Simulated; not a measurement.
## From PBEsol to G0W0: TeWSe (2H monolayer (Janus))

How far does one-shot GW move the PBEsol gap of TeWSe (2H monolayer (Janus))?

Program: an electronic-structure code. Level of theory: PBEsol, then G0W0 on it, plane waves, PAW. Results are calculated unless marked as measured.

## Step 1: Starting point

The cell holds 3 atoms: 1 W, 1 Se and 1 Te. Its edges and angles: a = 3.381 Å, b = 3.381 Å, c = 30.200 Å, α = 90.0°, β = 90.0°, γ = 120.0°. Vacuum lies along c.

The structure was relaxed with PBEsol. The runs that relaxed it are not among those shown. Spin-orbit coupling is left out unless a step names it. The Coulomb interaction is cut off across the vacuum.

## Step 2: The PBEsol band structure

The cheap functional maps the bands first; the places of the edges decide which points the dearer methods must see.

This step: DFT, PBEsol, plane waves, PAW; PAW set soft_1.

Input file input.yaml:

```yaml
crystal:
  lattice:
    - [3.3814410947, 0.0, 0.0]
    - [-1.6907205473, 2.9284138894, 0.0]
    - [0.0, 0.0, 30.2]
  atoms:
    - { symbol: W, position: [0.3333333333, 0.6666666667, 0.5041438532] }
    - { symbol: Se, position: [0.6666666667, 0.3333333333, 0.5577226774] }
    - { symbol: Te, position: [0.6666666667, 0.3333333333, 0.4422773226] }
  periodic: [true, true, false]
kpoints:
  mp_grid: { grid: [6, 6, 1] }
  band_path:
    path:
      - [0, 0, 0]
      - [0.5, 0, 0]
      - [0.3333333333333, 0.3333333333333, 0]
      - [0, 0, 0]
    npoints: 10
hamiltonian:
  xc: pbesol
  pseudopotentials: { kind: paw, paw: { folder: soft_1 }, xc_functional: pbe }
scf:
  occupations: { method: fermi_dirac, width: 0.02 }
  n_extra_bands: 5
output:
  eigenvalues: true
  write_density: true
  write_potential: true
  elf: true
  volumetric_format: npy
```

On the command line:

```console
$ dft run input.yaml --threads 4 --pin off --max-ram 17510MiB --backend cpu --events-out ev --progress --plain --runs-dir out
```

Numbers of over 12 decimals in the logs are rounded to 6 here.

Log:

```text
scf.n_extra_bands = 5 over 23 filled bands (N_el = 46.0): the run solves 28 bands
Engine: dft, aarch64-unknown-linux-gnu
Pseudopotentials: kind: paw
Pseudopotential: W, paw, valence charge 14, recommended cutoff 420 eV (normal), soft_1/W.paw
Pseudopotential: Se, paw, valence charge 16, recommended cutoff 420 eV (normal), soft_1/Se.paw
Pseudopotential: Te, paw, valence charge 16, recommended cutoff 420 eV (normal), soft_1/Te.paw
Functional definition: PBEsol
  exchange = pbesol_x
  correlation = pbesol_c
Crystal: 3 atoms, lattice volume = 299.048 Å³
Basis set: ecut = 420 eV, 5885 PW (Γ)
Bands: 28, of which v1, the nominal top of the filled ones, is band 23 counted from 1 (22 counted from 0)
Symmetry: 6 space group operations
Space group: P3m1 (ITA 156), of the structure as read, at distance tolerance 6.7e-5 Å
k-points: 7 of 36 (time reversal used)
Non-local potential: W, projectors of the file, l = 0: 3, l = 1: 2, l = 2: 2, l = 3: 1
Non-local potential: Se, projectors of the file, l = 0: 2, l = 1: 2, l = 2: 3, l = 3: 1
Non-local potential: Te, projectors of the file, l = 0: 2, l = 1: 2, l = 2: 2, l = 3: 1
PAW form: soft (Blöchl's): semilocal exchange-correlation on the pseudo side does not see the compensation charge
PAW frozen core: W, regenerated for the run's functional, and the local potential with it (the file was generated under x = pbe(κ = 0.804, μ = 0.219515), c = pbe(β = 0.066725))
PAW frozen core: Se, regenerated for the run's functional, and the local potential with it (the file was generated under x = pbe(κ = 0.804, μ = 0.219515), c = pbe(β = 0.066725))
PAW frozen core: Te, regenerated for the run's functional, and the local potential with it (the file was generated under x = pbe(κ = 0.804, μ = 0.219515), c = pbe(β = 0.066725))
PAW one-centre angular grid: W, 590 points (default); XC on 64 Gauss nodes
PAW one-centre angular grid: Se, 590 points (default); XC on 64 Gauss nodes
PAW one-centre angular grid: Te, 590 points (default); XC on 64 Gauss nodes
Initial density: superposition of atomic densities (neutral atoms: chi_scale 0, normalization atom)
Initial wavefunctions: pseudopotential atomic-orbital guess
Functional: x = pbesol(κ = 0.804, μ = 0.123457), c = pbesol(β = 0.046)
SCF iter   1: F=—  HF=-22584.721920 eV  |F-HF|=—  |Δ(HF+E_count)|=         —  Δρ=1.50e-2  dr2=2.52e0  ethr=3.10e-3  ⟨swp⟩=17.3  Hψ=1564  notcnv=0
preconditioner: auto → Resta (q_TF=auto, 1.997 Å⁻¹)  ε∞=2.2  [insulator: Δε(μ)=1.303 eV  Ē_g=8.445 eV  σ=0.020 eV  W_gap=1.00  n_scr=18 (ndim 8)  ℏωp=9.1 eV  f_vac=0.748  D(μ)=0.00/eV (n_scr^D=0)  ε∞_Penn≈2.2  vacuum switching on, ρ_ref=5.2e-3 e/Å³]
SCF iter   2: F=—  HF=-22584.678061 eV  |F-HF|=—  |Δ(HF+E_count)|=   4.39e-2  Δρ=1.37e-2  dr2=4.18e0  ethr=3.10e-3  ⟨swp⟩=4.9  Hψ=409  notcnv=0  defer=7
SCF iter   3: F=—  HF=-22584.333384 eV  |F-HF|=—  |Δ(HF+E_count)|=   3.45e-1  Δρ=6.81e-3  dr2=4.92e-1  ethr=3.10e-3  ⟨swp⟩=4.3  Hψ=400  notcnv=0  defer=7
SCF iter   4: F=—  HF=-22584.287385 eV  |F-HF|=—  |Δ(HF+E_count)|=   4.60e-2  Δρ=3.44e-3  dr2=1.09e-1  ethr=1.07e-3  ⟨swp⟩=3.6  Hψ=342  notcnv=0  defer=7
SCF iter   5: F=—  HF=-22584.274405 eV  |F-HF|=—  |Δ(HF+E_count)|=   1.30e-2  Δρ=1.40e-3  dr2=4.76e-3  ethr=2.37e-4  ⟨swp⟩=3.1  Hψ=337  notcnv=0  defer=7
SCF iter   6: F=—  HF=-22584.274514 eV  |F-HF|=—  |Δ(HF+E_count)|=   1.09e-4  Δρ=4.37e-4  dr2=1.00e-3  ethr=1.03e-5  ⟨swp⟩=3.6  Hψ=471  notcnv=0  defer=7
SCF iter   7: F=—  HF=-22584.274510 eV  |F-HF|=—  |Δ(HF+E_count)|=   3.99e-6  Δρ=1.40e-4  dr2=5.27e-5  ethr=2.17e-6  ⟨swp⟩=2.9  Hψ=305  notcnv=0  defer=7
SCF iter   8: F=—  HF=-22584.274530 eV  |F-HF|=—  |Δ(HF+E_count)|=   2.01e-5  Δρ=3.82e-5  dr2=4.97e-6  ethr=1.15e-7  ⟨swp⟩=3.4  Hψ=330  notcnv=0  defer=7
SCF iter   9: F=—  HF=-22584.274535 eV  |F-HF|=—  |Δ(HF+E_count)|=   5.27e-6  Δρ=8.37e-6  dr2=4.46e-7  ethr=1.08e-8  ⟨swp⟩=3.7  Hψ=426  notcnv=0  defer=7
SCF iter  10: F=-22584.274535 eV  HF=-22584.274535 eV  |F-HF|=2.70e-8  |Δ(HF+E_count)|=   1.74e-7  Δρ=3.05e-6  dr2=3.35e-8  ethr=2.17e-10  ⟨swp⟩=17.1  Hψ=915  notcnv=0
SCF 1 converged in 10 iterations: F = -22584.274535 eV  dr2 = 3.35e-8
  greatest PAW one-centre occupation: 1.000 electrons in one spin orbital (limit 2), on the Se atom at site 1 (counted from 0), in its partial waves of l = 2
NSCF: frozen V_eff on 31 k-points
WARN: The output density's exchange-correlation potential varies sharply where the density is thin. Do not read a vacuum level from v_tot or v_xc, or from such a field of the output density. On a cell that repeats whose density bears no net charge and no dipole along the vacuum's axis use v_es (v_loc + v_h of the components); under efield.dipole_correction with no amplitude use v_es + v_field, which holds any externa [...]
SCF converged after 10 iterations
Free energy (F): -22584.274535 eV
Harris-Foulkes:  -22584.274535 eV  (|F-HF|=2.70e-8)
Internal energy: -22584.274535 eV  (E = F + TS)
E sigma→0 (E₀):  -22584.274535 eV
Fermi energy:    -4.252568 eV
--- Per-component energies (eV) ---
  E_band       = -1533.241468
  E_kinetic    = 707.612891
  E_local      = -116435.121532  (includes V_loc(G=0)·N_el)
  E_nonlocal   = -305.801779
  E_hartree    = 57837.931300
  E_xc         = -472.538094
  E_vxc        = -424.134284  (∫ρ·V_xc dr)
  E_paw        = -15132.236845  (= ΣΔE_a)
  E_vpaw       = -751.635479  (= ΣTr[D̂ρ^β])
  E_aug_tail   = -0.000125  (compensation charges beyond the density's cutoff)
  E_ewald      = 51214.274528
  E_core_change = 1.605121  (= ΣΔE_core)
  E_smearing   = -0.000000  (= −TS)
  E_closure    = -0.000000  (closes the sum)
  Σ components = -22584.274535   (vs F -22584.274535, Δ=0.00e0)
--- Band table (eV; the first three rows and the last of 7) ---
  k-point 0: bands = [... 19 lower, -7.1727, -5.7776, -5.7776, -5.2554, -1.9872 (-1.9872°), -1.9872 (-1.9872°), -1.1517, -1.1517, ... 1 higher]
  k-point 1: bands = [... 19 lower, -7.0195, -6.2426, -6.1143, -5.4014, -2.8090, -2.3693, -2.1147, -1.1818, ... 1 higher]
  k-point 2: bands = [... 19 lower, -7.4383, -6.8680, -6.0840, -5.7570, -3.1600, -2.7177, -1.7598, -0.7446, ... 1 higher]
  k-point 6: bands = [... 19 lower, -8.4134, -8.2951, -7.0500, -4.9940, -3.4973, -2.5599, -1.6140, -0.2086, ... 1 higher]
  ° read free of the cell's end (the report's vacuum.weakly_bound_levels)
```

Elapsed: 5.3 s, on 4 threads of Arm Neoverse V1, shared host; peak memory 0.59 GiB.

This step gave:

* filled bands: 23
* gap: 1.496 eV
* valence top at: K
* conduction bottom at: k = (0.200, 0.200, 0.000)
* least direct gap: 1.497 eV
* cell height: 30.20 Å
* thickness between outer atoms: 3.486 Å
* ionisation potential (top face): 5.329 eV
* electron affinity (top face): 3.832 eV

The gap is indirect, with the least direct gap 0.000 eV higher.

The electronic bands at the labelled points (eV, zero at the top of the highest nominally filled band):

```csv
point,band 20,band 21,band 22,band 23,band 24,band 25,band 26,band 27
Γ,-2.18,-0.78,-0.78,-0.26,3.01,3.01,3.84,3.84
halfway,-2.16,-1.62,-1.04,-0.79,1.77,2.51,2.81,4.06
M,-2.73,-1.99,-0.91,-0.48,2.26,2.37,3.33,4.19
halfway,-3.12,-2.52,-1.95,-0.25,2.00,2.71,3.13,3.87
K,-3.42,-3.30,-2.06,0.00,1.50,2.43,3.38,4.79
halfway,-2.95,-1.77,-1.29,-0.47,1.52,2.34,2.59,4.10
Γ,-2.18,-0.78,-0.78,-0.26,3.01,3.01,3.84,3.84
```

Valence density in the ca plane at fractional y = 0.333, with atoms of Se and Te within 0.2 Å of it. It is the smooth field of the valence electrons, not physical close to the nuclei.

Ten steps, logarithmic in the rise over the least value, from '0' (0 e/Å³) to '9' (40 e/Å³), each cell a mean:
```
00000000000000000122221111112221000000000000
00000000000000001246641101124652100000000000
00000000000000001257752101127983100000000000
00000000000000001257742101126863100000000000
00000000000000000134421111123431000000000000
00000000000000000011111111111110000000000000
00000000000000000000111111111000000000000000
00000000000000000000001112110000000000000000
00000000000000000011111111111100000000000000
```
Columns run along c (16.0 Å, from fractional 0.21 to 0.74 of the cell), rows up along a (3.4 Å). Atoms in or near the plane, at fractional coordinates: Se at (0.56, 0.67), Te at (0.44, 0.67).

Electrostatic potential energy in the ca plane at fractional y = 0.333, with atoms of Se and Te within 0.2 Å of it. With pseudopotentials it is smooth inside the atoms' cores, unlike the true potential.

Ten even steps from '0' (-29 eV) to '9' (0 eV), each cell a mean:
```
99999999999999998620026777763236899999999999
99999999999999997203303788733633799999999999
99999999999999997129911788617982699999999999
99999999999999997117702788625862799999999999
99999999999999998400005777742224899999999999
99999999999999999753357766676568999999999999
99999999999999999887787533578889999999999999
99999999999999999988887533578999999999999999
99999999999999999876677655677788999999999999
```
Columns run along c (16.0 Å, from fractional 0.21 to 0.74 of the cell; values clipped at the 3rd and 97th percentile), rows up along a (3.4 Å). Atoms in or near the plane, at fractional coordinates: Se at (0.56, 0.67), Te at (0.44, 0.67).

## Step 3: The quasiparticle correction

G0W0 replaces the xc potential by the self-energy, built once from these orbitals. Only a window of levels is corrected, while the sums run over the empty bands that the input names. This step takes PAW set soft_1 files.

This step: G0W0 on PBEsol, plane waves, PAW; PAW set soft_1.

input.yaml, the sections that differ from step 2:

```yaml
kpoints:
  mp_grid: { grid: [6, 6, 1] }
scf:
  occupations: { method: fixed }
  convergence: { dr2_threshold: 1.0e-10 }
gw:
  n_empty_bands: 579
  ecut_chi: 90.0
  qp_bands: [v2, c2]
  qp_kpoints: band_edges
  screening: { model: contour_deformation }
# crystal, hamiltonian: as in step 2
# output: removed
```

Log:

```text
[...]
Crystal: 3 atoms, lattice volume = 299.048 Å³
Basis set: ecut = 420 eV, 5885 PW (Γ)
Bands: 28, of which v1, the nominal top of the filled ones, is band 23 counted from 1 (22 counted from 0)
Symmetry: 6 space group operations
[...]
k-points: 7 of 36 (time reversal used)
[...]
SCF iter   1: F=—  HF=-22584.727456 eV  |F-HF|=—  |Δ(HF+E_count)|=         —  Δρ=1.50e-2  dr2=2.51e0  ethr=3.10e-3  ⟨swp⟩=7.9  Hψ=974  notcnv=0  defer=20
[...]
SCF iter  14: F=-22584.274535 eV  HF=-22584.274535 eV  |F-HF|=1.46e-11  |Δ(HF+E_count)|=  3.64e-11  Δρ=6.94e-8  dr2=5.02e-11  ethr=1.00e-12  ⟨swp⟩=17.6  Hψ=1189  notcnv=0
SCF 1 converged in 14 iterations: F = -22584.274535 eV  dr2 = 5.02e-11
[...]
NSCF: frozen V_eff on 7 k-points
G₀W₀ screening: q 1/7
[... further progress lines ...]
SCF converged after 14 iterations
Free energy (F): -22584.274535 eV
[...]
Internal energy: -22584.274535 eV  (E = F + TS)
E sigma→0 (E₀):  -22584.274535 eV
Fermi energy:    -4.993589 eV
[...]
--- Band table (eV; the first three rows and the last of 7) ---
  k-point 0: bands = [... 19 lower, -7.1723, -5.7772, -5.7772, -5.2549, -1.9868 (-1.9868°), -1.9868 (-1.9868°), -1.1513, -1.1513, ... 1 higher]
  k-point 1: bands = [... 19 lower, -7.0191, -6.2422, -6.1139, -5.4009, -2.8086, -2.3688, -2.1143, -1.1814, ... 1 higher]
  k-point 2: bands = [... 19 lower, -7.4378, -6.8676, -6.0835, -5.7566, -3.1595, -2.7173, -1.7593, -0.7441, ... 1 higher]
  k-point 6: bands = [... 19 lower, -8.4130, -8.2947, -7.0495, -4.9936, -3.4969, -2.5594, -1.6136, -0.2082, ... 1 higher]
  ° read free of the cell's end (the report's vacuum.weakly_bound_levels)
--- G₀W₀: contour deformation, 7 samples at zero and on the imaginary axis and 2 off it, 36 q-points, 579 empty bands' worth ---
  eigenvalues of the whole cell's RPA ε∞ on this k-mesh (on a slab, of 1 + 4πα/V) = 1.1889, 4.5965, 4.5965; static W/v taken at q = 0 is 0.425456
  gw.qp_kpoints: band_edges: 7 of 7 stored k-points solved, in 1 pass; an edge of the gap read off the rows below is read off those points alone
    ik  band        ε_KS         Σx   Σc(E_QP)       V_xc       Z   E_QP_lin       E_QP  E_QP is
     0    22     -5.7772   -19.7593     0.8984   -18.7279  0.7233    -5.9107    -5.9102  root
     0    23     -5.2549   -17.6571     0.7460   -16.6861  0.7212    -5.4814    -5.4800  root
     0    24     -1.9868   -13.7653    -3.8601   -18.1048  0.7165    -1.4977    -1.5075  root
     0    25     -1.9868   -13.7653    -3.8601   -18.1048  0.7165    -1.4977    -1.5075  root
     1    22     -6.1139   -19.3111     1.1204   -18.0275  0.7168    -6.2781    -6.2772  root
     1    23     -5.4009   -18.2473     0.9238   -17.1084  0.7189    -5.6175    -5.6161  root
     1    24     -2.8086   -12.3501    -3.6572   -16.4234  0.7302    -2.3861    -2.3925  root
     1    25     -2.3688   -13.2853    -3.9217   -17.7383  0.7322    -1.8267    -1.8376  root
     2    22     -6.0835   -17.9994     1.2020   -16.5865  0.7083    -6.2962    -6.2945  root
     2    23     -5.7566   -18.3461     1.1579   -16.9221  0.7285    -6.0249    -6.0227  root
     2    24     -3.1595   -13.1367    -3.7903   -17.3842  0.7238    -2.6950    -2.7024  root
     2    25     -2.7173   -14.8717    -3.9387   -19.3100  0.7120    -2.2078    -2.2177  root
     3    22     -5.9073   -17.3083     1.2059   -15.8066  0.7207    -6.2061    -6.2030  root
     3    23     -5.4772   -17.4704     1.1574   -15.9740  0.7395    -5.8196    -5.8161  root
     3    24     -2.7312   -16.2289    -4.3204   -21.1217  0.7004    -2.1448    -2.1587  root
     3    25     -2.6207   -13.3209    -4.1680   -17.9545  0.7108    -2.1453    -2.1551  root
     4    22     -6.2787   -17.5337     1.5385   -15.5923  0.7293    -6.6877    -6.6817  root
     4    23     -5.4654   -18.7743     0.9712   -17.6073  0.7188    -5.6623    -5.6612  root
     4    24     -3.4747   -12.8716    -3.4510   -16.7553  0.7324    -3.0363    -3.0420  root
     4    25     -2.6542   -14.1168    -4.0979   -18.7062  0.7125    -2.1525    -2.1627  root
     5    22     -6.8024   -18.0027     1.8959   -15.6865  0.7145    -7.2299    -7.2226  root
     5    23     -5.3517   -17.8418     0.6774   -16.9751  0.7222    -5.5421    -5.5411  root
     5    24     -3.0726   -13.9492    -3.7534   -18.1626  0.7192    -2.6050    -2.6126  root
     5    25     -2.4810   -15.5305    -4.4788   -20.5641  0.6977    -1.9111    -1.9262  root
     6    22     -7.0495   -18.7288     2.0128   -16.3332  0.7034    -7.4386    -7.4324  root
     6    23     -4.9936   -17.8101     0.2609   -17.4140  0.7223    -5.1292    -5.1288  root
     6    24     -3.4969   -15.1852    -3.7498   -19.4602  0.7158    -2.9628    -2.9717  root
     6    25     -2.5594   -12.7463    -3.8578   -17.0973  0.7293    -2.0575    -2.0664  root
```

Elapsed: 8.9 min, on 4 threads; peak memory 6.1 GiB; 35 min of CPU time.

Numbers from this step:

| Item | Value |
| --- | --- |
| bands summed | 602 |
| plane waves in the screening matrix | 605 |
| q-points in the mesh | 36 |
| G0W0 gap on the mesh | 2.087 eV |
| k of the valence top | 0.3333, 0.3333, 0 |
| k of the conduction bottom | 0.1667, 0.1667, 0 |
| starting gap on the mesh | 1.497 eV |
| Z at the valence top | 0.7223 |
| Z at the conduction bottom | 0.7324 |
| least direct G0W0 gap on the computed points | 2.157 eV |

The gap on the mesh goes from 1.50 eV to 2.09 eV, a correction of +0.59 eV, though a band edge has moved to another state.

[end of part 1 of 2]

[Paths, hosts, dates, memory and timing lines, banners, echoed tables and standing remarks are left out of the program output.]

[Logs are printed without paths, hosts, clocks, repeated set-up lines and the standing remarks that a program may print on its own settings, such as how far it seeks lower states.]

[Runs of the session that timed out or met a known fault of the program may be left out.]

[Cells called generated may have been cut or substituted from an entry of the Crystallography Open Database or the Materials Project.]

[Hosts, paths, dates, database ids (printed as entryN), source tags and the programs' standing remarks are cut or masked in the printed files.]
